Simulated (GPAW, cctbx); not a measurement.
## ScBe2: deformation density and structure factors from DFT

Question: by how much does bonding change the X-ray structure factors of ScBe2, how firmly does DFT give the change, and what does a routine refinement make of it?

The start was made by putting kin elements into a known structure type; the compound need not exist, or be stable, in this form. All numbers below are calculated.

### 1. Relax the structure

The density hangs on the geometry, so cell and atoms are relaxed first, with the symmetry held. The cutoff is set higher than for the density because stress converges slowly with plane waves.

Settings: GPAW 26.7.0, PBE, 570 eV, 5×5×5 k-points, Fermi–Dirac width 0.1 eV, BFGS to 0.03 eV/Å.

```text
cell
1.0
     0.000000000    3.284500000    3.284500000
     3.284500000    0.000000000    3.284500000
     3.284500000    3.284500000    0.000000000
Sc Be
2 4
Direct
0.500000000 0.500000000 0.500000000
0.750000000 0.750000000 0.750000000
0.125000000 0.125000000 0.625000000
0.125000000 0.625000000 0.125000000
0.625000000 0.125000000 0.125000000
0.125000000 0.125000000 0.125000000
```

```console
$ OMP_NUM_THREADS=1 mpirun -n 4 gpaw python run.py > gpaw.log
```

```text
BFGS:    0      -24.538322        0.697414
BFGS:    1      -24.558711        0.656487
BFGS:    2      -24.722434        0.070504
BFGS:    3      -24.724650        0.003631
cell  4.7849 4.7849 4.7849  60.00 60.00 60.00
volume 77.463 A^3, largest force 0.000 eV/A, largest stress 0.05 GPa
```

After 3 steps the volume has changed by +9.3 % and the energy by -0.186 eV; the largest stress left is 0.05 GPa. It took 23 s on 4 cores of Arm Neoverse V1 (shared host), peak memory 0.72 GiB.

Relaxed structure: Fd-3m (no. 227, origin choice 1), a = 6.7668 Å, b = 6.7668 Å, c = 6.7668 Å, α = 90.00°, β = 90.00°, γ = 90.00°.

| atom | mult. | x | y | z |
| --- | --- | --- | --- | --- |
| Sc1 | 8 | 0 | 0 | 0 |
| Be1 | 16 | 7/8 | 7/8 | 5/8 |

### 2. The all-electron density

X-rays see the whole electron density, so the PAW density is rebuilt with its core regions. Subtracting spherical free atoms from the same code cancels the cores and leaves the deformation density Δρ, the part due to bonding.

Settings: PBE, 450 eV, 6×6×6 k-points, Fermi–Dirac width 0.1 eV; primitive cell of 6 atoms.

```console
$ OMP_NUM_THREADS=1 mpirun -n 4 gpaw python run.py > gpaw.log
```

```text
|iter:   1|       0s |  -25.577716 | +0.54 |       |
|iter:   2|       1s |  -25.297939 | -0.75 | -1.11 |
|iter:   3|       1s |  -24.677938 | -0.10 | -1.16 |
...
|iter:   9|       4s |  -24.618975c| -6.12 | -4.58c|
|iter:  10|       4s |  -24.618975c| -6.99 | -5.15c|
|iter:  11|       4s |  -24.618975c| -7.86c| -6.00c|
```

```text
grid (48, 48, 48)  electrons 58.000  moved by bonding 0.623 e
deformation density beyond 0.5 A of the nuclei: max 0.079, min -0.102 e/A^3
atom        x       y       z   Voronoi charge  moment
Sc1    0.0000  0.0000  0.0000      0.206       0.00
Sc2    0.2500  0.2500  0.2500      0.206       0.00
Be3    0.6250  0.6250  0.1250     -0.103       0.00
Be4    0.6250  0.1250  0.6250     -0.103       0.00
Be5    0.1250  0.6250  0.6250     -0.103       0.00
Be6    0.6250  0.6250  0.6250     -0.103       0.00
mean inner potential of superposed free atoms 18.216 V
total magnetic moment 0.000 muB
```

Deformation density in a plane through the shortest contact of the Be atom at the origin, in 0.01 e/Å³ (clipped at ±99); x from -1.6 to 4.0 Å, y from 2.4 down to -2.4 Å:

```text
 -2  -4  -3   0   2   1   0   .   .   0   1   2   0  -3  -4  -2
 -3  -5  -4  -1   1   1   2   .   .   2   1   1  -1  -4  -5  -3
 -1  -3  -2   1   2   1   0   1   1   0   1   2   1  -2  -3  -1
  1   1   1   1   2   2   0  -1  -1   0   2   2   1   1   1   1
  1   2   2   1   0   0   0   0   0   0   0   0   1   2   2   1
  0   2   1   1   .   2  -2  -1  -1  -2   2   .   1   1   2   0
 -1   0  -1   2   .   .  -1   0   0  -1   .   .   2  -1   0  -1
 -1   0  -1  -1   .   4   0   1   1   0   4   .  -1  -1   0  -1
  0   0   0   0   0   0   1   2   2   1   0   0   0   0   0   0
 -1  -2  -1   1   2   2   1   1   1   1   2   2   1  -1  -2  -1
  0   2   0   0   2   2   0  -2  -2   0   2   2   0   0   2   0
  .   .   .   0   1   1  -2  -5  -5  -2   1   1   0   .   .   .
  2   .   3   0   2   1  -1  -4  -4  -1   1   2   0   3   .   2
```

Atoms in or within 0.15 Å of the plane: Be (0.0, 0.0), Be (2.4, 0.0), Be (3.6, -2.1), Be (-1.2, -2.1), Be (1.2, 2.1) Å. Dots mark points within about 0.45 Å of a nucleus; large values next to them are atomic features.

Be gains most (-0.10 e) and Sc loses most (+0.21 e), as electronegativity suggests. Along the shortest contact from the Be atom at the map's origin, Be–Be at 2.39 Å, Δρ is 0.00 e/Å³ at the midpoint: little piles up between the atoms. At the midpoints of other shortest contacts it is +0.01 (Sc–Be, 2.81 Å) and -0.05 (Sc–Sc, 2.93 Å) e/Å³. Point values carry grid noise of about 0.01 e/Å³. The run needed 11 iterations, 9.7 s.

### 3. From the density to structure factors

The Fourier components of Δρ, added to those of the free atoms, give the static X-ray structure factors; the Mott–Bethe relation turns them into the Fourier components V of the potential that fast electrons feel.

```text
static structure factors of the conventional cell: F in electrons, V (Mott-Bethe) in volts
   h  k  l      d  |F| table  |F| free   |F| DFT   change   |V| free  |V| DFT  change %
   1  1  1  3.9068    76.596    76.485    75.554   -0.931     2.328    2.538      9.0
   0  2  2  2.3924   119.001   118.756   117.910   -0.847     4.169    4.241      1.7
   1  3  1  2.0403    93.188    93.089    93.232    0.143     3.553    3.545     -0.2
   2  2  2  1.9534    28.917    28.917    28.285   -0.632     1.980    2.016      1.8
   0  4  0  1.6917    73.051    73.111    73.818    0.707     1.308    1.278     -2.3
   1  3  3  1.5524    54.049    54.133    54.150    0.017     1.164    1.164     -0.1
   2  4  2  1.3813    87.893    88.006    87.991   -0.015     2.258    2.258      0.0
   3  3  3  1.3023    71.964    72.003    71.859   -0.144     1.977    1.980      0.2
   1  5  1  1.3023    71.964    72.003    72.209    0.206     1.977    1.971     -0.3
   0  4  4  1.1962   103.074   103.142   103.100   -0.042     2.728    2.728      0.0
   1  5  3  1.1438    42.475    42.663    42.515   -0.148     0.854    0.857      0.3
   2  4  4  1.1278     0.000     0.000     0.083    0.083     0.000    0.002        -
   0  6  2  1.0699    72.936    73.123    73.193    0.069     1.607    1.605     -0.1
   3  5  3  1.0319    61.322    61.402    61.372   -0.030     1.408    1.409      0.0
```

The largest X-ray change among the ordinary reflections is -0.93 e on 111, 1.2 % of |F|. For electrons V goes as (Z − F)/g², so a change of F counts against Z − F, which is small at low angle and wherever the atoms' terms cancel: |V| of 111 moves by +9.0 % (2.33 to 2.54 V) against -1.2 % in |F|. 244 vanishes for spherical atoms and reaches 0.08 e through aspherical density alone. The last three rows change by 0.08 e or less, against 0.93 e at the top: the effect is concentrated at low angle. The tabulated Hartree–Fock atoms differ from the free DFT atoms by up to 0.25 e, so the choice of reference atom matters too.

### 4. The functional ladder

The same geometry is run with other functionals, to see whether the bonding signal is larger than the spread between approximations. Free atoms are LDA for LDA and PBE otherwise; meta-GGAs and hybrids keep PBE cores. Any other changed setting is in the row's label.

| run | ΔF 111 (e) | ΔF 022 (e) | ΔF 040 (e) | q(Be) (e) | moved (e) | time |
| --- | --- | --- | --- | --- | --- | --- |
| PBE | -0.931 | -0.847 | +0.707 | -0.103 | 0.623 | 9.7 s |
| LDA | -0.963 | -0.770 | +0.643 | -0.102 | 0.597 | 9.1 s |
| r2SCAN | -1.046 | -0.992 | +0.881 | -0.118 | 0.701 | 19 s |

At the base's settings ΔF(111) spans -1.046 to -0.931 e, a spread of 12 % of the PBE value; over the three listed reflections the spread is at most 34 %, so the sign holds and the size hangs on the functional. The run marked unsound (too few SCF iterations) gave no density. Times are from shared hosts.

### 5. Refining ordinary atoms against data with bonding

Routine crystallography fits spherical atoms. To see the bias, intensities are simulated from tabulated atoms plus the DFT change ΔF, so that bonding alone can misfit (2426 reflections of the full sphere, merged to the counts below, to 0.5 Å, 1.5 % proportional noise plus counting noise, assumed isotropic U as listed, Δρ smeared by the mean U) and refined with cctbx over different ranges.

```
                    range  data      R1  GooF  U Sc1 (true 0.0054)  U Be1 (true 0.0081)  largest shift (Å)  Δρ max, min (e/Å³)
                 all data    84  0.0032  1.50               0.0054               0.0084             0.0000         0.09, -0.07
 low resolution, d > 0.84    22  0.0037  2.14               0.0055               0.0085             0.0000         0.05, -0.07
     high order, d < 0.75    54  0.0024  1.22               0.0054               0.0084             0.0000         0.05, -0.07
occupancies free, d > 0.7    35  0.0034  1.81               0.0054               0.0083             0.0000         0.05, -0.07
```

With all data GooF is 1.50, so the misfit of spherical atoms stands above the noise; the top residual peak lies 0.53 Å from Sc and 2.34 Å from Be. No U is off by more than 3 s.u. at low resolution. Symmetry fixes every coordinate, so the shifts are zero by construction. With Sc1 held at 1 and the scale free, the other occupancies refine to Be1 0.996(0.006), within three s.u. of full. Reflections that vanish for spherical atoms get no phase and drop out of the difference map, which therefore understates the bond peaks.

### 6. Answer

Bonding moves 0.62 e in the primitive cell of ScBe2 and changes the ordinary structure factors of the conventional cell in the table above by at most 0.93 e (111, 1.2 %), and among reflections above 2 % of the strongest by up to 2.2 % (222); it gives 244, zero for spherical atoms, 0.08 e. The shortest bond, Be–Be, has Δρ = 0.00 e/Å³ at its midpoint. At the base's settings ΔF(111) spans -1.046 to -0.931 e, a spread of 12 % of the PBE value; over the three listed reflections the spread is at most 34 %, so the sign holds and the size hangs on the functional. With all data GooF is 1.50, so the misfit of spherical atoms stands above the noise. Limits: static density, frozen cores, no spin–orbit coupling.

[Outputs are excerpts: Python notices, other lines and further rows are left out; steps that failed or that the build refused (PBEsol, TPSS) are not shown.]

[Logs are printed without paths, hosts, clocks, repeated set-up lines and the standing remarks that a program may print on its own settings, such as how far it seeks lower states.]
